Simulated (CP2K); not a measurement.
# NEXAFS of trioxane from linear-response TDDFT

Aim: the absorption lines of gas-phase trioxane (O K edge), atom by atom, and how they depend on functional, basis and the core-level correction.

Main program and level: CP2K 2026.2; linear-response TDDFT with core-valence separation, all-electron GAPW.

This is a report of a sequence of runs, with most program output left out.

**1. Starting point**

Bond lengths: C1–O2 1.416 Å, O2–C3 1.416 Å, C3–O4 1.416 Å, O4–C5 1.416 Å, C1–O6 1.416 Å, C5–O6 1.416 Å, C1–H7 1.094 Å, C1–H8 1.098 Å, C3–H9 1.098 Å, C3–H10 1.094 Å, C5–H11 1.098 Å, C5–H12 1.094 Å. Angles: C1–O2–C3 109.2°, O2–C1–O6 111.6°, O2–C1–H7 108.0°, O2–C1–H8 110.7°, O6–C1–H7 108.0°, O6–C1–H8 110.7°, H7–C1–H8 107.5°, O2–C3–O4 111.6°, O2–C3–H9 110.7°, O2–C3–H10 108.0°, O4–C3–H9 110.7°, O4–C3–H10 108.0°, H9–C3–H10 107.5°, C3–O4–C5 109.2°.

**2. Geometry**

The start structure is a rough guess, built from the bonding pattern.

run.inp

```
&GLOBAL
  PROJECT mol
  RUN_TYPE GEO_OPT
  PRINT_LEVEL LOW
  PREFERRED_DIAG_LIBRARY SCALAPACK
&END GLOBAL
&MOTION
  &GEO_OPT
    OPTIMIZER BFGS
    MAX_ITER 60
    MAX_FORCE 6.0E-4
    MAX_DR 6.0E-3
    RMS_DR 3.0E-3
  &END GEO_OPT
&END MOTION
&FORCE_EVAL
  &DFT
    BASIS_SET_FILE_NAME BASIS_MOLOPT_UZH
    POTENTIAL_FILE_NAME POTENTIAL_UZH
    CHARGE 0
    &MGRID
      CUTOFF 320
      REL_CUTOFF 40
    &END MGRID
    &SCF
      EPS_SCF 1.0E-6
      MAX_SCF 60
    &END SCF
    &XC
      &XC_FUNCTIONAL PBE
      &END XC_FUNCTIONAL
    &END XC
  &END DFT
  &SUBSYS
    &CELL
      ABC 11 11 11
      PERIODIC XYZ
    &END CELL
    &TOPOLOGY
      &CENTER_COORDINATES
      &END CENTER_COORDINATES
    &END TOPOLOGY
    &COORD
      C     1.277600    0.019600    0.383200
      O     0.401700    0.916100    1.041800
      C    -0.797400    1.027300    0.297200
      O    -1.420400   -0.231900    0.121300
      C    -0.518300   -1.111900   -0.524000
      O     0.684900   -1.254300    0.208600
      H     2.167900   -0.103600    1.006800
      H     1.603700    0.432000   -0.580200
      H    -0.610100    1.507100   -0.672000
      H    -1.484400    1.670100    0.855400
      H    -0.312300   -0.775200   -1.548100
      H    -0.993100   -2.095200   -0.590100
    &END COORD
    &KIND C
      BASIS_SET TZV2P-MOLOPT-PBE-GTH-q4
      POTENTIAL GTH-PBE-q4
    &END KIND
    &KIND O
      BASIS_SET TZV2P-MOLOPT-PBE-GTH-q6
      POTENTIAL GTH-PBE-q6
    &END KIND
    &KIND H
      BASIS_SET TZV2P-MOLOPT-PBE-GTH-q1
      POTENTIAL GTH-PBE-q1
    &END KIND
  &END SUBSYS
&END FORCE_EVAL
```

Launch:

```console
> OMP_NUM_THREADS=2 cp2k.psmp -i run.inp -o run.out
```

The job ended after 2.9 min (2 threads of Arm Neoverse V2, shared host; peak memory 0.75 GiB; 4.7 min of CPU time).

The optimisation converged. Bond lengths (Å): C1–O2 1.426, C1–O6 1.426, O2–C3 1.421, C3–O4 1.421, O4–C5 1.428, C5–O6 1.428, C–H 1.094 to 1.111.

**3. O K edge, PBEh(45%), aug-cc-pVDZ**

One atom of each bonding pattern is excited: O2 (bonded to 2 C), counted 3 times.

run.inp

```
&GLOBAL
  PROJECT mol
  RUN_TYPE ENERGY
  PRINT_LEVEL LOW
  PREFERRED_DIAG_LIBRARY SCALAPACK
&END GLOBAL
&FORCE_EVAL
  &DFT
    BASIS_SET_FILE_NAME EMSL_BASIS_SETS
    POTENTIAL_FILE_NAME POTENTIAL
    AUTO_BASIS RI_XAS MEDIUM
    CHARGE 0
    &MGRID
      CUTOFF 300
      REL_CUTOFF 50
      NGRIDS 5
    &END MGRID
    &QS
      METHOD GAPW
    &END QS
    &POISSON
      PERIODIC NONE
      PSOLVER WAVELET
    &END POISSON
    &SCF
      SCF_GUESS ATOMIC
      EPS_SCF 1.0E-07
      MAX_SCF 60
    &END SCF
    &XC
      &XC_FUNCTIONAL
        &HYB_GGA_XC_PBEH
          _BETA 0.45
        &END HYB_GGA_XC_PBEH
      &END XC_FUNCTIONAL
      &HF
        FRACTION 0.45
        &MEMORY
          MAX_MEMORY 6000
        &END MEMORY
      &END HF
    &END XC
    &XAS_TDP
      &DONOR_STATES
        DEFINE_EXCITED BY_INDEX
        ATOM_LIST 2
        STATE_TYPES 1s
        N_SEARCH 6
        LOCALIZE
      &END DONOR_STATES
      TAMM_DANCOFF T
      N_EXCITED 30
      GRID O 150 200
      &KERNEL
        RI_REGION 3
        &XC_FUNCTIONAL
          &HYB_GGA_XC_PBEH
            _BETA 0.45
          &END HYB_GGA_XC_PBEH
        &END XC_FUNCTIONAL
        &EXACT_EXCHANGE
          FRACTION 0.45
        &END EXACT_EXCHANGE
      &END KERNEL
    &END XAS_TDP
    &LOCALIZE
    &END LOCALIZE
  &END DFT
  &SUBSYS
    &CELL
      ABC 12 12 12
      PERIODIC NONE
    &END CELL
    &TOPOLOGY
      &CENTER_COORDINATES
      &END CENTER_COORDINATES
    &END TOPOLOGY
    &COORD
      C     1.280827   -0.007578    0.387794
      O     0.410842    0.909369    1.047265
      C    -0.781618    1.051556    0.287877
      O    -1.433127   -0.200720    0.123978
      C    -0.538719   -1.107200   -0.521323
      O     0.669711   -1.284673    0.217938
      H     2.159706   -0.144899    1.025217
      H     1.563797    0.400840   -0.605738
      H    -0.541373    1.482193   -0.707744
      H    -1.455488    1.704599    0.851211
      H    -0.295963   -0.724503   -1.535128
      H    -1.038597   -2.078983   -0.571349
    &END COORD
    &KIND C
      BASIS_SET aug-cc-pVDZ
      POTENTIAL ALL
    &END KIND
    &KIND O
      BASIS_SET aug-cc-pVDZ
      POTENTIAL ALL
    &END KIND
    &KIND H
      BASIS_SET aug-cc-pVDZ
      POTENTIAL ALL
    &END KIND
  &END SUBSYS
&END FORCE_EVAL
```

Wall time 49 s (2 threads); peak memory 1.9 GiB.

192 basis functions. The leading line of an atom is its first one with 35 % of the strongest within 2.5 eV of its lowest line over the strength cut. The first lines with a strength over 0.0015, states within 0.01 eV together:

```
                       atom  energy (eV)  states  strength, one atom
O2 (bonded to 2 C), 3 alike       532.08       1              0.0155
                                  532.72       1              0.0117
                                  532.77       1              0.0019
                                  533.02       1              0.0058
                                  533.45       1              0.0086
                                  533.54       1              0.0134
                                  533.71       1              0.0042
```

On this uncorrected scale the thresholds (GW2X ionisation energy less its shift, from the run below) lie at O2 533.8 eV; lines above them are discretised continuum.

Broadened with Gaussians of full width 0.5 eV, alike atoms added (oscillator strength per eV; rows of zeros left out):

```
E (eV)    sum
531.50  0.002
531.75  0.028
532.00  0.083
532.25  0.070
532.50  0.057
532.75  0.091
533.00  0.075
533.25  0.085
533.50  0.139
533.75  0.109
534.00  0.129
534.25  0.180
534.50  0.101
534.75  0.021
535.00  0.005
535.25  0.010
535.50  0.018
535.75  0.020
536.00  0.016
536.25  0.018
536.50  0.037
536.75  0.043
537.00  0.027
537.25  0.033
537.50  0.063
537.75  0.039
538.00  0.007
538.25  0.002
538.50  0.004
538.75  0.006
```

**4. GW2X correction, O K edge**

Changed: GW2X switched on. The orbitals of the earlier run with this functional and basis are copied in, so most of the SCF is skipped.

run.inp: that of step 3 with these lines changed.

```diff
@@ -25,3 +25,3 @@
     &SCF
-      SCF_GUESS ATOMIC
+      SCF_GUESS RESTART
       EPS_SCF 1.0E-07
@@ -64,2 +64,4 @@
       &END KERNEL
+      &GW2X
+      &END GW2X
     &END XAS_TDP
```

Wall time 20 s (2 threads); peak memory 1.9 GiB; 36 s of CPU time.

The closing ENERGY line (-341.682 Ha) differs from the SCF total energy (-343.259 Ha); it is printed after the GW2X step and isn't used here.

Against PBEh(45%) in aug-cc-pVDZ, the leading line moves by +4.91 eV, to 536.99 eV.

```
atom  GW2X shift (eV)  core ionisation energy (eV)  leading line (eV)  term value (eV)
  O2             4.91                       538.67             536.99             1.68
```

**5. Another functional, O K edge**

Changed: functional from PBEh(45%) to PBE.

run.inp: that of step 3 with these lines changed.

```diff
@@ -31,12 +31,5 @@
       &XC_FUNCTIONAL
-        &HYB_GGA_XC_PBEH
-          _BETA 0.45
-        &END HYB_GGA_XC_PBEH
+        &PBE
+        &END PBE
       &END XC_FUNCTIONAL
-      &HF
-        FRACTION 0.45
-        &MEMORY
-          MAX_MEMORY 6000
-        &END MEMORY
-      &END HF
     &END XC
@@ -56,9 +49,5 @@
         &XC_FUNCTIONAL
-          &HYB_GGA_XC_PBEH
-            _BETA 0.45
-          &END HYB_GGA_XC_PBEH
+          &PBE
+          &END PBE
         &END XC_FUNCTIONAL
-        &EXACT_EXCHANGE
-          FRACTION 0.45
-        &END EXACT_EXCHANGE
       &END KERNEL
```

It took 24 s on 2 threads; peak memory 1.1 GiB; 38 s of CPU time.

Against PBEh(45%) in aug-cc-pVDZ, the leading line moves by -19.78 eV, to 512.30 eV; the strength of O2's goes from 0.0155 to 0.0016, so the two may not be the same state. The next line of O2 over the strength cut lies 1.77 eV higher, against 0.64.

**6. Another basis, O K edge**

Changed: basis from aug-cc-pVDZ to 6-31G*.

run.inp: that of step 3 with these lines changed.

```diff
@@ -92,3 +92,3 @@
     &KIND C
-      BASIS_SET aug-cc-pVDZ
+      BASIS_SET 6-31G*
       POTENTIAL ALL
@@ -96,3 +96,3 @@
     &KIND O
-      BASIS_SET aug-cc-pVDZ
+      BASIS_SET 6-31G*
       POTENTIAL ALL
@@ -100,3 +100,3 @@
     &KIND H
-      BASIS_SET aug-cc-pVDZ
+      BASIS_SET 6-31G*
       POTENTIAL ALL
```

Run time: 21 s. Hardware: 2 threads; peak memory 1.1 GiB; 33 s of CPU time.

Against PBEh(45%) in aug-cc-pVDZ, the leading line moves by +0.38 eV, to 532.46 eV; the strength of O2's goes from 0.0155 to 0.0245. The next line of O2 over the strength cut lies 1.13 eV higher, against 0.64.

```
                       atom  energy (eV)  states  strength, one atom
O2 (bonded to 2 C), 3 alike       532.46       1              0.0245
                                  533.59       1              0.0584
                                  534.16       1              0.0041
                                  534.65       1              0.0028
```

**7. Full TDDFT, O K edge**

Changed: the Tamm–Dancoff approximation dropped. The orbitals of the earlier run with this functional and basis are copied in, so most of the SCF is skipped.

run.inp: that of step 3 with these lines changed.

```diff
@@ -25,3 +25,3 @@
     &SCF
-      SCF_GUESS ATOMIC
+      SCF_GUESS RESTART
       EPS_SCF 1.0E-07
@@ -50,3 +50,3 @@
       &END DONOR_STATES
-      TAMM_DANCOFF T
+      TAMM_DANCOFF F
       N_EXCITED 30
```

Run time: 18 s. Hardware: 2 threads; peak memory 1.8 GiB.

Against PBEh(45%) in aug-cc-pVDZ, the leading line moves by -0.01 eV, to 532.07 eV.

**8. The O K edge level by level**

```
           level  exact exchange (%)  O2 (eV)
             PBE                   0   512.30
       PBEh(45%)                  45   532.08
PBEh(45%) + GW2X                  45   536.99
```

Leading lines.

**9. Summary of results**

```yaml
o_1s_ionisation_energy_pbeh_45_gw2x: O2 538.67 eV
o_k_edge_leading_lines_pbeh_45_gw2x: O2 536.99 eV
```

In words: At the O K edge the leading line of O2 moves from 512.3 eV (PBE) to 532.1 eV (PBEh(45%)); with GW2X it lies at 537.0 eV (PBEh(45%)). Lines are vertical, at one geometry, with no vibrational structure. GW2X ionisation energies and lines can be off by 1 to 2 eV either way, and a good line position may hide errors that cancel. These values hold no scalar relativity, about 0.4 eV for O 1s. Rydberg lines, and the discretised continuum above threshold, depend on the basis and the box.

[Logs are printed without paths, hosts, clocks, repeated set-up lines and the standing remarks that a program may print on its own settings, such as how far it seeks lower states.]

[Hosts, paths, dates, database ids (printed as entryN), source tags and the programs' standing remarks are cut or masked in the printed files.]
